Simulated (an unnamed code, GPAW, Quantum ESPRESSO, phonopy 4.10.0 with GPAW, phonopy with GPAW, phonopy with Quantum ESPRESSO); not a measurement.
# TlH3 (Pm-3m): converging finite-displacement phonons, part 2 of 3

Aim: how the phonons of TlH3 (Pm-3m) from displaced cells move with one setting.

Quantum ESPRESSO 7.5; DFT LDA, scalar-relativistic, plane waves, JTH PAW pseudopotentials (first level; the others are named where they enter).

So far, highest optical zone-centre mode (no LO-TO term) (cm⁻¹): step 5 (from forces to phonons, Quantum ESPRESSO LDA (own cell)) 1493.

The structure was built from a prototype and need not be the compound's stable phase.

### Step 7. Force constants by phonopy, smearing 0.1 eV

Level of this step: DFT LDA, scalar-relativistic, plane waves, GPAW PAW setups (phonopy 4.10.0 with GPAW).

Input file phonons.py:

```python
import numpy as np
import phonopy

ph = phonopy.load('phonopy_disp.yaml', produce_fc=False, is_nac=False)
f = np.load('forces.npy')
ph.forces = f - f.mean(axis=1, keepdims=True)
ph.produce_force_constants()
ph.symmetrize_force_constants()
ph.run_qpoints([[0, 0, 0]])
print('THz', np.round(ph.qpoints.frequencies[0], 3))
ph.set_irreps([0, 0, 0], degeneracy_tolerance=0.05)
ph.show_irreps()
```

On the command line:

```bash
> python phonons.py
```

What it wrote:

```text
THz [-0.    -0.     0.    13.165 13.165 13.165 13.578 13.578 13.578 44.626
 44.626 44.626]

-------------------------------
  Irreducible representations
-------------------------------
q-point: [0. 0. 0.]
Point group: m-3m
Point group at q-point: m-3m

Original rotation matrices:

     1         2         3         4         5         6
 --------  --------  --------  --------  --------  --------
  1  0  0  -1  0  0   0 -1  0   0  1  0  -1  0  0   1  0  0
  0  1  0   0 -1  0   1  0  0  -1  0  0   0 -1  0   0  1  0
  0  0  1   0  0 -1   0  0  1   0  0 -1   0  0  1   0  0 -1

     7         8         9        10        11        12
 --------  --------  --------  --------  --------  --------
[...]
13        14        15        16        17        18
 --------  --------  --------  --------  --------  --------
[...]
37        38        39        40        41        42
[...]
43        44        45        46        47        48
[...]
Transformation matrix:

 1.000  0.000  0.000
 0.000  1.000  0.000
 0.000  0.000  1.000
[...]
C4^2       sgh       C2        sgd       C3        S6
[...]
C2        sgd       C3        S6        C4        S4
[...]
C3        S6        C2        sgd       C3        S6
[...]
C4        S4        C3        S6        C4        S4
[...]
C3        S6        C2        sgd       C3        S6
 --------  --------  --------  --------  --------  --------
[...]
C2        sgd       C3        S6        C4        S4
 --------  --------  --------  --------  --------  --------
[...]
0  0 -1   0  0  1   0  0 -1   0  0  1   0  0 -1   0  0  1
  0 -1  0   0  1  0  -1  0  0   1  0  0   0  1  0   0 -1  0

Character table:

  1 (  -0.000): T1u
    ( 3,   0.0) ( 3, 180.0) ( 1,   0.0) ( 1, 180.0) ( 1, 180.0) ( 1,   0.0)
    ( 1,   0.0) ( 1, 180.0) ( 1, 180.0) ( 1,   0.0) ( 1, 180.0) ( 1,   0.0)
    ( 1, 180.0) ( 1,   0.0) ( 1, 180.0) ( 1,   0.0) ( 0,   0.0) ( 0,   0.0)
[...]
4 (  13.165): T1u
[...]
7 (  13.578): T2u
[...]
10 (  44.626): T1u
[...]
( 0,   0.0) ( 0,   0.0) ( 1, 180.0) ( 1,   0.0) ( 0,   0.0) ( 0,   0.0)
    ( 1, 180.0) ( 1,   0.0) ( 0,   0.0) ( 0,   0.0) ( 1,   0.0) ( 1, 180.0)
```

The highest optical mode goes from 1493 cm⁻¹ in the first run to 1489 cm⁻¹ in the same cell.

### Step 8. The two compared: Quantum ESPRESSO LDA JTH PAW 40 (own cell) and GPAW LDA 650, width 0.1 eV

Both runs label their modes, so like is set beside like.

Worked out from the results:

```yaml
root_mean_square_difference: 33.98 cm⁻¹
largest_difference: 45.85 cm⁻¹
```

Optical modes, paired by symmetry label. Frequencies side by side, by row:

```
q (reciprocal lattice)  mode  Quantum ESPRESSO LDA JTH PAW 40 (own cell) (cm⁻¹)  GPAW LDA 650, width 0.1 eV (cm⁻¹)
                 0 0 0     4                                              393.3                              439.1
                 0 0 0     5                                              393.3                              439.1
                 0 0 0     6                                              393.3                              439.1
                 0 0 0     7                                              416.3                              452.9
                 0 0 0     8                                              416.3                              452.9
                 0 0 0     9                                              416.3                              452.9
                 0 0 0    10                                               1493                               1489
                 0 0 0    11                                               1493                               1489
                 0 0 0    12                                               1493                               1489
```

The largest difference on the solved modes is 45.9 cm⁻¹, 3.1 % of the first level's highest frequency, on a mode that goes from 393 to 439 cm⁻¹.

### Step 9. Displaced cells, smearing 0.02 eV

Input file forces.py:

```python
import os
import numpy as np
from ase.io import read, write
from gpaw import GPAW, PW, FermiDirac
from glob import glob
from ase.parallel import parprint, world

def calculator(label):
    return GPAW(mode=PW(650), xc='LDA', kpts={'size': (12, 12, 12), 'gamma': True}, occupations=FermiDirac(0.02),
                convergence={'forces': 1e-4, 'density': 1e-7}, maxiter=200, txt=label + '.txt')

forces = []
for name in sorted(glob('POSCAR-*')):
    atoms = read(name, format='vasp')
    atoms.calc = calculator(name.replace('POSCAR', 'disp'))
    forces.append(atoms.get_forces())
    parprint(name, 'energy', round(atoms.get_potential_energy(), 6), 'eV  largest force', round(float(abs(forces[-1]).max()), 5), 'eV/A', flush=True)
if world.rank == 0:
    np.save('forces.npy', np.array(forces))
```

Input file POSCAR:

```
Tl H 
 1.0000000000000000
     3.8532834999999976    0.0000000000000000    0.0000000000000000
     0.0000000000000000    3.8532834999999976    0.0000000000000000
     0.0000000000000000    0.0000000000000000    3.8532834999999976
 Tl  H  
   1   3
Direct
  0.0000000000000000  0.0000000000000000  0.0000000000000000
  0.5000000000000000  0.0000000000000000  0.0000000000000000
  0.0000000000000000  0.5000000000000000  0.0000000000000000
  0.0000000000000000  0.0000000000000000  0.5000000000000000
```

Input file displace.py:

```python
import phonopy
from phonopy.interface.calculator import read_crystal_structure, write_supercells_with_displacements

cell, info = read_crystal_structure('POSCAR', interface_mode='vasp')
ph = phonopy.Phonopy(cell, supercell_matrix=[1, 1, 1], primitive_matrix='P')
ph.generate_displacements(distance=0.02)
write_supercells_with_displacements('vasp', ph.supercell, ph.supercells_with_displacements)
ph.save('phonopy_disp.yaml')
print(len(ph.supercells_with_displacements), 'displaced supercells of', len(ph.supercell), 'atoms')
```

On the command line:

```bash
> python displace.py
> mpirun -n 4 gpaw python forces.py
```

What it wrote:

```text
POSCAR-001 energy -11.720656 eV  largest force 0.11419 eV/A
POSCAR-002 energy -11.720912 eV  largest force 0.11129 eV/A
```

The largest force component is 0.11 eV/Å.

### Step 10. From forces to phonons, smearing 0.02 eV

phonons.py is that of step 7.

On the command line:

```bash
> python phonons.py
```

What it wrote:

```text
THz [-0.    -0.     0.    11.463 11.463 11.463 13.146 13.146 13.146 44.638
 44.638 44.638]

-------------------------------
  Irreducible representations
-------------------------------
q-point: [0. 0. 0.]
Point group: m-3m
Point group at q-point: m-3m

Original rotation matrices:

     1         2         3         4         5         6
 --------  --------  --------  --------  --------  --------
  1  0  0  -1  0  0   0 -1  0   0  1  0  -1  0  0   1  0  0
  0  1  0   0 -1  0   1  0  0  -1  0  0   0 -1  0   0  1  0
  0  0  1   0  0 -1   0  0  1   0  0 -1   0  0  1   0  0 -1

     7         8         9        10        11        12
 --------  --------  --------  --------  --------  --------
[...]
13        14        15        16        17        18
 --------  --------  --------  --------  --------  --------
[...]
37        38        39        40        41        42
[...]
43        44        45        46        47        48
[...]
Transformation matrix:

 1.000  0.000  0.000
 0.000  1.000  0.000
 0.000  0.000  1.000
[...]
C4^2       sgh       C2        sgd       C3        S6
[...]
C2        sgd       C3        S6        C4        S4
[...]
C3        S6        C2        sgd       C3        S6
[...]
C4        S4        C3        S6        C4        S4
[...]
C3        S6        C2        sgd       C3        S6
 --------  --------  --------  --------  --------  --------
[...]
C2        sgd       C3        S6        C4        S4
 --------  --------  --------  --------  --------  --------
[...]
0  0 -1   0  0  1   0  0 -1   0  0  1   0  0 -1   0  0  1
  0 -1  0   0  1  0  -1  0  0   1  0  0   0  1  0   0 -1  0

Character table:

  1 (  -0.000): T1u
    ( 3,   0.0) ( 3, 180.0) ( 1,   0.0) ( 1, 180.0) ( 1, 180.0) ( 1,   0.0)
    ( 1,   0.0) ( 1, 180.0) ( 1, 180.0) ( 1,   0.0) ( 1, 180.0) ( 1,   0.0)
    ( 1, 180.0) ( 1,   0.0) ( 1, 180.0) ( 1,   0.0) ( 0,   0.0) ( 0,   0.0)
[...]
4 (  11.463): T2u
[...]
7 (  13.146): T1u
[...]
10 (  44.638): T1u
[...]
( 0,   0.0) ( 0,   0.0) ( 1, 180.0) ( 1,   0.0) ( 0,   0.0) ( 0,   0.0)
    ( 1, 180.0) ( 1,   0.0) ( 0,   0.0) ( 0,   0.0) ( 1,   0.0) ( 1, 180.0)
```

The highest optical mode goes from 1493 cm⁻¹ in the first run to 1489 cm⁻¹ in the same cell.

### Step 11. The two compared: Quantum ESPRESSO LDA JTH PAW 40 (own cell) and GPAW LDA 650, width 0.02 eV

Worked out from the results:

- root-mean-square difference: 32.73 cm⁻¹
- largest difference: 45.19 cm⁻¹

Optical modes, paired by symmetry label. Frequencies side by side, by row:

| q (reciprocal lattice) | mode | Quantum ESPRESSO LDA JTH PAW 40 (own cell) (cm⁻¹) | GPAW LDA 650, width 0.02 eV (cm⁻¹) |
| --- | --- | --- | --- |
| 0 0 0 | 4 | 393.3 | 438.5 |
| 0 0 0 | 5 | 393.3 | 438.5 |
| 0 0 0 | 6 | 393.3 | 438.5 |
| 0 0 0 | 7 | 416.3 | 382.4 |
| 0 0 0 | 8 | 416.3 | 382.4 |
| 0 0 0 | 9 | 416.3 | 382.4 |
| 0 0 0 | 10 | 1493 | 1489 |
| 0 0 0 | 11 | 1493 | 1489 |
| 0 0 0 | 12 | 1493 | 1489 |

The largest difference on the solved modes is 45.2 cm⁻¹, 3.0 % of the first level's highest frequency, on a mode that goes from 393 to 438 cm⁻¹.

### Step 12. Forces on displaced atoms, smearing 0.05 eV

Changes to forces.py since step 9:

```diff
@@ -8,3 +8,3 @@
 def calculator(label):
-    return GPAW(mode=PW(650), xc='LDA', kpts={'size': (12, 12, 12), 'gamma': True}, occupations=FermiDirac(0.02),
+    return GPAW(mode=PW(650), xc='LDA', kpts={'size': (12, 12, 12), 'gamma': True}, occupations=FermiDirac(0.05),
                 convergence={'forces': 1e-4, 'density': 1e-7}, maxiter=200, txt=label + '.txt')
```

POSCAR is that of step 9.

displace.py is that of step 9.

On the command line:

```bash
> python displace.py
> mpirun -n 4 gpaw python forces.py
```

What it wrote:

```text
POSCAR-001 energy -11.721153 eV  largest force 0.11465 eV/A
POSCAR-002 energy -11.721409 eV  largest force 0.11138 eV/A
```

The largest force component is 0.11 eV/Å.

### Step 13. From forces to phonons, smearing 0.05 eV

phonons.py is that of step 10.

On the command line:

```bash
> python phonons.py
```

What it wrote:

```text
THz [ 0.     0.     0.    13.187 13.187 13.187 13.228 13.228 13.228 44.644
 44.644 44.644]

-------------------------------
  Irreducible representations
-------------------------------
q-point: [0. 0. 0.]
Point group: m-3m
Point group at q-point: m-3m

Original rotation matrices:

     1         2         3         4         5         6
 --------  --------  --------  --------  --------  --------
  1  0  0  -1  0  0   0 -1  0   0  1  0  -1  0  0   1  0  0
  0  1  0   0 -1  0   1  0  0  -1  0  0   0 -1  0   0  1  0
  0  0  1   0  0 -1   0  0  1   0  0 -1   0  0  1   0  0 -1

     7         8         9        10        11        12
 --------  --------  --------  --------  --------  --------
[...]
13        14        15        16        17        18
 --------  --------  --------  --------  --------  --------
[...]
37        38        39        40        41        42
[...]
43        44        45        46        47        48
[...]
Transformation matrix:

 1.000  0.000  0.000
 0.000  1.000  0.000
 0.000  0.000  1.000
[...]
C4^2       sgh       C2        sgd       C3        S6
[...]
C2        sgd       C3        S6        C4        S4
[...]
C3        S6        C2        sgd       C3        S6
[...]
C4        S4        C3        S6        C4        S4
[...]
C3        S6        C2        sgd       C3        S6
 --------  --------  --------  --------  --------  --------
[...]
C2        sgd       C3        S6        C4        S4
 --------  --------  --------  --------  --------  --------
[...]
0  0 -1   0  0  1   0  0 -1   0  0  1   0  0 -1   0  0  1
  0 -1  0   0  1  0  -1  0  0   1  0  0   0  1  0   0 -1  0

Character table:

  1 (   0.000): T1u
    ( 3,   0.0) ( 3, 180.0) ( 1,   0.0) ( 1, 180.0) ( 1, 180.0) ( 1,   0.0)
    ( 1,   0.0) ( 1, 180.0) ( 1, 180.0) ( 1,   0.0) ( 1, 180.0) ( 1,   0.0)
    ( 1, 180.0) ( 1,   0.0) ( 1, 180.0) ( 1,   0.0) ( 0,   0.0) ( 0,   0.0)
[...]
4 (  13.187): Not found. Try adjusting tolerance value in IRREPS.
[...]
10 (  44.644): T1u
[...]
( 0,   0.0) ( 0,   0.0) ( 1, 180.0) ( 1,   0.0) ( 0,   0.0) ( 0,   0.0)
    ( 1, 180.0) ( 1,   0.0) ( 0,   0.0) ( 0,   0.0) ( 1,   0.0) ( 1, 180.0)
```

The highest optical mode goes from 1493 cm⁻¹ in the first run to 1489 cm⁻¹ in the same cell.

### Step 14. Side by side: Quantum ESPRESSO LDA JTH PAW 40 (own cell) and GPAW LDA 650, width 0.05 eV

Modes are paired by rank here, not by symmetry.

Worked out from the results:

```yaml
root_mean_square_difference: 30.6 cm⁻¹
largest_difference: 46.59 cm⁻¹
```

Mode numbers are those of the first run; the acoustic modes at Γ are left out. Frequencies side by side, by row:

```
q (reciprocal lattice)  mode  Quantum ESPRESSO LDA JTH PAW 40 (own cell) (cm⁻¹)  GPAW LDA 650, width 0.05 eV (cm⁻¹)
                 0 0 0     4                                              393.3                               439.9
                 0 0 0     5                                              393.3                               439.9
                 0 0 0     6                                              393.3                               439.9
                 0 0 0     7                                              416.3                               441.2
                 0 0 0     8                                              416.3                               441.2
                 0 0 0     9                                              416.3                               441.2
                 0 0 0    10                                               1493                                1489
                 0 0 0    11                                               1493                                1489
                 0 0 0    12                                               1493                                1489
```

The largest difference on the solved modes is 46.6 cm⁻¹, 3.1 % of the first level's highest frequency, between 393 and 440 cm⁻¹ as paired by rank.

### Step 15. Displaced cells, smearing 0.2 eV

Changes to forces.py since step 12:

```diff
@@ -8,3 +8,3 @@
 def calculator(label):
-    return GPAW(mode=PW(650), xc='LDA', kpts={'size': (12, 12, 12), 'gamma': True}, occupations=FermiDirac(0.05),
+    return GPAW(mode=PW(650), xc='LDA', kpts={'size': (12, 12, 12), 'gamma': True}, occupations=FermiDirac(0.2),
                 convergence={'forces': 1e-4, 'density': 1e-7}, maxiter=200, txt=label + '.txt')
```

POSCAR is that of step 12.

displace.py is that of step 12.

On the command line:

```bash
> python displace.py
> mpirun -n 4 gpaw python forces.py
```

What it wrote:

```text
POSCAR-001 energy -11.717298 eV  largest force 0.11274 eV/A
POSCAR-002 energy -11.717542 eV  largest force 0.11066 eV/A
```

The largest force component is 0.11 eV/Å.

### Step 16. From forces to phonons, smearing 0.2 eV

phonons.py is that of step 13.

On the command line:

```bash
> python phonons.py
```

What it wrote:

```text
THz [ 0.     0.     0.    12.833 12.833 12.833 13.423 13.423 13.423 44.54
 44.54  44.54 ]

-------------------------------
  Irreducible representations
-------------------------------
q-point: [0. 0. 0.]
Point group: m-3m
Point group at q-point: m-3m

Original rotation matrices:

     1         2         3         4         5         6
 --------  --------  --------  --------  --------  --------
  1  0  0  -1  0  0   0 -1  0   0  1  0  -1  0  0   1  0  0
  0  1  0   0 -1  0   1  0  0  -1  0  0   0 -1  0   0  1  0
  0  0  1   0  0 -1   0  0  1   0  0 -1   0  0  1   0  0 -1

     7         8         9        10        11        12
 --------  --------  --------  --------  --------  --------
[...]
13        14        15        16        17        18
 --------  --------  --------  --------  --------  --------
[...]
37        38        39        40        41        42
[...]
43        44        45        46        47        48
[...]
Transformation matrix:

 1.000  0.000  0.000
 0.000  1.000  0.000
 0.000  0.000  1.000

[...]
C4^2       sgh       C2        sgd       C3        S6
[...]
C2        sgd       C3        S6        C4        S4
[...]
C3        S6        C2        sgd       C3        S6
[...]
C4        S4        C3        S6        C4        S4
[...]
C3        S6        C2        sgd       C3        S6
 --------  --------  --------  --------  --------  --------
[...]
C2        sgd       C3        S6        C4        S4
 --------  --------  --------  --------  --------  --------
[...]
0  0 -1   0  0  1   0  0 -1   0  0  1   0  0 -1   0  0  1
  0 -1  0   0  1  0  -1  0  0   1  0  0   0  1  0   0 -1  0

Character table:

  1 (  -0.000): T1u
    ( 3,   0.0) ( 3, 180.0) ( 1,   0.0) ( 1, 180.0) ( 1, 180.0) ( 1,   0.0)
    ( 1,   0.0) ( 1, 180.0) ( 1, 180.0) ( 1,   0.0) ( 1, 180.0) ( 1,   0.0)
    ( 1, 180.0) ( 1,   0.0) ( 1, 180.0) ( 1,   0.0) ( 0,   0.0) ( 0,   0.0)
[...]
4 (  12.833): T1u
[...]
7 (  13.423): T2u
[...]
10 (  44.540): T1u
[...]
( 0,   0.0) ( 0,   0.0) ( 1, 180.0) ( 1,   0.0) ( 0,   0.0) ( 0,   0.0)
    ( 1, 180.0) ( 1,   0.0) ( 0,   0.0) ( 0,   0.0) ( 1,   0.0) ( 1, 180.0)
```

The highest optical mode goes from 1493 cm⁻¹ in the first run to 1486 cm⁻¹ in the same cell.

### Step 17. Side by side: Quantum ESPRESSO LDA JTH PAW 40 (own cell) and GPAW LDA 650, width 0.2 eV

Worked out from the results:

| Quantity | Value |
| --- | --- |
| root-mean-square difference | 27.39 cm⁻¹ |
| largest difference | 34.75 cm⁻¹ |

Optical modes, paired by symmetry label. Frequencies side by side, by row:

| q (reciprocal lattice) | mode | Quantum ESPRESSO LDA JTH PAW 40 (own cell) (cm⁻¹) | GPAW LDA 650, width 0.2 eV (cm⁻¹) |
| --- | --- | --- | --- |
| 0 0 0 | 4 | 393.3 | 428.1 |
| 0 0 0 | 5 | 393.3 | 428.1 |
| 0 0 0 | 6 | 393.3 | 428.1 |
| 0 0 0 | 7 | 416.3 | 447.7 |
| 0 0 0 | 8 | 416.3 | 447.7 |
| 0 0 0 | 9 | 416.3 | 447.7 |
| 0 0 0 | 10 | 1493 | 1486 |
| 0 0 0 | 11 | 1493 | 1486 |
| 0 0 0 | 12 | 1493 | 1486 |

The largest difference on the solved modes is 34.8 cm⁻¹, 2.3 % of the first level's highest frequency, on a mode that goes from 393 to 428 cm⁻¹.

(Continued in part 3 of 3.)

[Host names and launcher messages were left out of these logs when they were recorded.]

[Logs are printed without paths, hosts, clocks, repeated set-up lines and the standing remarks that a program may print on its own settings, such as how far it seeks lower states.]

[Hosts, paths, dates, database ids (printed as entryN), source tags and the programs' standing remarks are cut or masked in the printed files.]
